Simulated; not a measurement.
Entries from a set of simulations; values are calculated unless marked as measured.

**(BaO)1(AgBr)3 [001] superlattice, started as rocksalt type: phonons and vibrational spectra**

The structure is tetragonal, space group P4/mmm (No. 123). Conventional cell: a = 3.841 Å, b = 3.841 Å, c = 12.328 Å, α = 90.00°, β = 90.00°, γ = 90.00°. Nearest to Ag lie 1 O at 2.32 Å and 4 Br at 2.85 Å. Nearest to Ag lie 6 Br at 2.72 to 2.99 Å. Ba has 4 O at 2.72 Å and 2 Br at 3.18 Å nearest. Nearest to Br lie 5 Ag at 2.85 to 2.99 Å and 1 Ba at 3.18 Å. Nearest to Br lie 4 Ag at 2.72 Å. Nearest to O lie 2 Ag at 2.32 Å and 4 Ba at 2.72 Å. Farther neighbours and most contacts between anions are not listed.

```
method                                                  : DFT PBEsol, scalar-relativistic, plane waves, PAW
program                                                 : unnamed code
settings of one run                                     : cutoff 420 eV, 8×8×4 k-mesh, Methfessel-Paxton occupations, smearing width 0.15 eV
cost                                                    : 1 run, 2.3 min in all on 8 threads of Arm Neoverse V2, shared host (the runs of this entry)
notes                                                   : The structure was built from a prototype and need not be the compound’s stable phase. With no gap, or one that is small against the smearing, the frequencies hang on the k mesh and the smearing, most of all near Kohn anomalies. A semilocal functional can close a gap that the real compound would have, so the metallic treatment may be an artefact of the level. Spin-orbit coupling is left out, which can matter for the heavy elements here. The starting cell was built on a prototype and not taken from a measurement, so the phase need not exist. [rest of the remark cut]
space group (within 0.01 Å)                             : P4/mmm
volume per atom                                         : 22.7 Å³
electronic character                                    : no gap on this mesh
highest optical mode at the zone centre (no LO-TO term) : 344 cm⁻¹
lowest optical zone-centre mode                         : 22.9 cm⁻¹
imaginary modes at Γ (the only wavevector solved)       : none
```

The structure is stable against zone-centre distortions, since no mode there is imaginary; other wavevectors were not solved, so zone-boundary instabilities are untested. The optical modes at Γ span 23 to 344 cm⁻¹.

[Logs are printed without paths, hosts, clocks, repeated set-up lines and the standing remarks that a program may print on its own settings, such as how far it seeks lower states.]

[Hosts, paths, dates, database ids (printed as entryN), source tags and the programs' standing remarks are cut or masked in the printed files.]
